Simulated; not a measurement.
# What other settings do to the phonons of Y2C monolayer, part 2 of 2

Wanted: the effect of changed and faulty phonon settings on Y2C monolayer.

DFT PBE, scalar-relativistic, plane waves, PAW.

So far, highest frequency on the path or at a solved wavevector (cm⁻¹): step 3 (response at finite wavevector) 484; step 4 (q mesh 2×2×1, other threshold) 484.

### Step 5. Test: symmetry off

The change under test: symmetry off. The result should not change, only the cost. Against the base run the input also has no q mesh.

Contents of input.yaml:

```yaml
crystal:
  lattice:
    - [3.5486746656, 0.0, 0.0]
    - [-1.7743373328, 3.0732424102, 0.0]
    - [0.0, 0.0, 28.6]
  atoms:
    - { symbol: C, position: [0.0, 0.0, 0.3496503497] }
    - { symbol: "Y", position: [0.3333333333, 0.6666666667, 0.3968657332] }
    - { symbol: "Y", position: [0.6666666667, 0.3333333333, 0.3024349661] }
  symmetry: { detect: false }
  periodic: [true, true, false]
kpoints:
  mp_grid: { grid: [18, 18, 1] }
hamiltonian:
  xc: pbe
scf:
  occupations: { method: methfessel_paxton, width: 0.15 }
output:
  eigenvalues: true
phonons:
  method: dfpt
```

On the command line:

```console
$ dft run input.yaml --threads 8 --pin off --max-ram 14336MiB --backend cpu --events-out ev --progress --plain --runs-dir out
```

Numbers of over 12 decimals in the logs are rounded to 6 here.

Log:

```text
[...]
Crystal: 3 atoms, lattice volume = 311.910 Å³
Basis set: ecut = 420 eV, 6017 PW (Γ), exchange–correlation on 48×48×384 points (8 copies of the dense FFT grid, shifted against one another)
Bands: 17, of which v1, the nominal top of the filled ones, is band 13 counted from 1 (12 counted from 0)
Symmetry: 1 space group operations
k-points: 164 of 324 (time reversal used)
[...]
SCF iter   1: F=—  HF=-7948.126549 eV  |F-HF|=—  |Δ(HF+E_count)|=         —  Δρ=2.45e-3  dr2=6.23e-2  ethr=1.77e-3  ⟨swp⟩=8.9  Hψ=20238  notcnv=0
[...]
SCF iter  11: F=-7948.119931 eV  HF=-7948.119931 eV  |F-HF|=1.27e-11  |Δ(HF+E_count)|=  1.42e-10  S|Δr|=    0.00e0  Δρ=2.05e-8  dr2=2.59e-12  ethr=1.00e-12  ⟨swp⟩=11.3  Hψ=19690  notcnv=0
SCF 1 converged in 11 iterations: F = -7948.119931 eV  dr2 = 2.59e-12
[...]
SCF converged after 11 iterations
[...]
Free energy (F): -7948.119931 eV
[...]
Internal energy: -7948.122508 eV  (E = F + TS)
E sigma→0 (E₀):  -7948.120575 eV
Entropy (-TS):   0.002577 eV (0.859 meV/atom)
Fermi energy:    -3.866082 eV
[...]
--- Band table (eV; the first three rows and the last of 164) ---
  k-point 0: bands = [... 9 lower, -7.8488, -5.4100, -5.4100, -4.9812, -4.1641, -2.5775, -1.8481, -1.8481]
  k-point 1: bands = [... 9 lower, -7.7814, -5.6187, -5.3965, -4.7922, -4.1546, -2.5423, -2.0178, -1.7919]
  k-point 2: bands = [... 9 lower, -7.5878, -5.9413, -5.3614, -4.5274, -4.1188, -2.5040, -2.3556, -1.6298]
  k-point 163: bands = [... 9 lower, -7.1750, -5.6901, -5.3046, -4.4659, -3.1292, -3.0928, -1.4328, -0.9019]
[...]
k mesh reduced under 1 symmetry operation, with k and −k counted as one. Each operation leaves every solved perturbation unchanged. A smaller set is not used because the run's symmetry group and k mesh have no further operation
  ASR residual: 2.129e-5 → 0.000e0 eV/Å²; symmetrization residual: 9.128e-6 eV/Å²
  ASR residual per site (eV/Å²): 1.33e-5 2.13e-5 4.44e-6
  Γ frequencies (cm⁻¹): 0.00 0.00 0.00 128.58 128.58 205.12 221.87 392.00 392.00
[...]
```

It took 2.1 min on 8 threads of Arm Neoverse V2, shared host; peak memory 3 GiB; 16 min of CPU time.

This step gave:

* sum-rule residual before enforcement: 2.13e-5 eV/Å²
* highest optical mode at the zone centre (no LO-TO term): 392 cm⁻¹

Patterns of degenerate modes are one choice out of their space. Modes at Γ, with each element's share of the kinetic energy:

```csv
mode,frequency (cm⁻¹),symmetry,C %,Y %
1,0.0,acoustic,6,94
2,0.0,acoustic,6,94
3,0.0,acoustic,6,94
4,128.6,Eg,0,100
5,128.6,Eg,0,100
6,205.1,A1g,0,100
7,221.9,A2u,94,6
8,392.0,Eu,94,6
9,392.0,Eu,94,6
```

With symmetry off the modes at Γ move by less than 0.1 cm⁻¹.

### Step 6. Test: first element's mass doubled

The change under test: first element's mass doubled. Force constants stay, and frequencies scale with the masses. Against the base run the input also has a 2×2×1 q mesh.

input.yaml, as its differences from that of step 5:

```diff
@@ -9,3 +9,2 @@
     - { symbol: "Y", position: [0.6666666667, 0.3333333333, 0.3024349661] }
-  symmetry: { detect: false }
   periodic: [true, true, false]
@@ -21 +20,11 @@
   method: dfpt
+  qmesh: [2, 2, 1]
+  temperatures: { t_max: 1000, t_step: 50 }
+  qpath:
+    path:
+      - [0.0, 0.0, 0.0]
+      - [0.5, 0.0, 0.0]
+      - [0.33333333, 0.33333333, 0.0]
+      - [0.0, 0.0, 0.0]
+    npoints: 10
+  masses: [{ species: C, mass: 24.022 }]
```

Log:

```text
[...]
Crystal: 3 atoms, lattice volume = 311.910 Å³
Basis set: ecut = 420 eV, 6017 PW (Γ), exchange–correlation on 48×48×384 points (8 copies of the dense FFT grid, shifted against one another)
Bands: 17, of which v1, the nominal top of the filled ones, is band 13 counted from 1 (12 counted from 0)
Symmetry: 12 space group operations
k-points: 37 of 324 (irreducible under 6 space group operations, time reversal used)
[...]
SCF iter   1: F=—  HF=-7948.126362 eV  |F-HF|=—  |Δ(HF+E_count)|=         —  Δρ=2.44e-3  dr2=6.23e-2  ethr=1.77e-3  ⟨swp⟩=8.7  Hψ=4457  notcnv=0
[...]
SCF iter  10: F=-7948.119931 eV  HF=-7948.119931 eV  |F-HF|=3.00e-11  |Δ(HF+E_count)|=   1.18e-9  S|Δr|=    0.00e0  Δρ=4.87e-8  dr2=9.47e-12  ethr=1.00e-12  ⟨swp⟩=10.2  Hψ=5339  notcnv=0
SCF 1 converged in 10 iterations: F = -7948.119931 eV  dr2 = 9.47e-12
[...]
SCF converged after 10 iterations
[...]
Free energy (F): -7948.119931 eV
[...]
Internal energy: -7948.122508 eV  (E = F + TS)
E sigma→0 (E₀):  -7948.120575 eV
Entropy (-TS):   0.002577 eV (0.859 meV/atom)
Fermi energy:    -3.866081 eV
[...]
--- Band table (eV; the first three rows and the last of 37) ---
  k-point 0: bands = [... 9 lower, -7.8488, -5.4100, -5.4100, -4.9812, -4.1641, -2.5775, -1.8481, -1.8481]
  k-point 1: bands = [... 9 lower, -7.7814, -5.6187, -5.3965, -4.7922, -4.1546, -2.5423, -2.0178, -1.7919]
  k-point 2: bands = [... 9 lower, -7.5878, -5.9413, -5.3614, -4.5274, -4.1188, -2.5040, -2.3556, -1.6298]
  k-point 36: bands = [... 9 lower, -6.2700, -6.2700, -5.5515, -3.2557, -3.2557, -3.2032, -2.1503, -0.5561]
[...]
ASR residual: 6.143e-5 → 0.000e0 eV/Å²; symmetrization residual: 3.896e-6 eV/Å²
[...]
ASR residual per site (eV/Å²): 3.01e-5 5.92e-5 6.14e-5
  Γ frequencies (cm⁻¹): 0.00 0.00 0.00 128.58 128.58 161.77 205.12 285.82 285.82
--- Phonons (arbitrary-q DFPT): 2 irreducible q on the 2×2×1 mesh ---
[...]
interpolated dispersion: 31 rows × 9 modes
[...]
```

It took 86 s on 8 threads; peak memory 1.7 GiB; 11 min of CPU time.

This step gave:

```yaml
sum_rule_residual_before_enforcement: 6.14e-5 eV/Å²
highest_frequency_on_the_path_or_at_a_solved_wavevector: 344.1 cm⁻¹
mean_frequency: 184.9 cm⁻¹
highest_optical_mode_at_the_zone_centre_no_lo_to_term: 285.8 cm⁻¹
lowest_mode_on_the_q_mesh_acoustic_modes_at_gamma_apart: 116.2 cm⁻¹
zero_point_energy_per_atom: 34.38 meV
heat_capacity_at_300_k: 23.13 J/(mol atoms K)
vibrational_entropy_at_300_k: 31.40 J/(mol atoms K)
```

Frequencies (cm⁻¹) solved at each irreducible wavevector; negative means imaginary. Frequencies by wavevector, by row:

```csv
q in reciprocal lattice units,star,mode 1,mode 2,mode 3,mode 4,mode 5,mode 6,mode 7,mode 8,mode 9
0 0 0,1,0,0,0,128.6,128.6,161.8,205.1,285.8,285.8
0 -0.5 0,3,116.2,126.6,133.4,136.4,182.6,195,256.6,274.3,344.1
```

With first element's mass doubled the lowest optical mode at Γ goes from 128.6 to 128.6 cm⁻¹ and the highest from 392.0 to 285.8 cm⁻¹.

### Step 7. Outcome

```json
{
  "highest optical mode at the zone centre (no LO-TO term), base": "392 cm⁻¹",
  "lowest optical zone-centre mode, base": "129 cm⁻¹",
  "highest optical mode at the zone centre (no LO-TO term), SCF threshold 1e-05 eV": "392 cm⁻¹",
  "lowest optical zone-centre mode, SCF threshold 1e-05 eV": "129 cm⁻¹",
  "highest optical mode at the zone centre (no LO-TO term), symmetry off": "392 cm⁻¹",
  "lowest optical zone-centre mode, symmetry off": "129 cm⁻¹",
  "highest optical mode at the zone centre (no LO-TO term), first element's mass doubled": "286 cm⁻¹",
  "lowest optical zone-centre mode, first element's mass doubled": "129 cm⁻¹"
}
```

With SCF threshold 1e-05 eV the modes at Γ move by less than 0.1 cm⁻¹. With symmetry off the modes at Γ move by less than 0.1 cm⁻¹. With first element's mass doubled the lowest optical mode at Γ goes from 128.6 to 128.6 cm⁻¹ and the highest from 392.0 to 285.8 cm⁻¹. With no gap, or one that is small against the smearing, the frequencies hang on the k mesh and the smearing, most of all near Kohn anomalies. In a sheet or slab the interpolated bending branch near Γ is rough, since the rotational sum rule isn't imposed. A phonon run warned that its eigensolver left some bands unconverged in a pass. The starting cell was built on a prototype and not taken from a measurement. These are harmonic frequencies at zero temperature: anharmonic shifts, linewidths and thermal expansion are left out.

[Logs are printed without paths, hosts, clocks, repeated set-up lines and the standing remarks that a program may print on its own settings, such as how far it seeks lower states.]

[Hosts, paths, dates, database ids (printed as entryN), source tags and the programs' standing remarks are cut or masked in the printed files.]
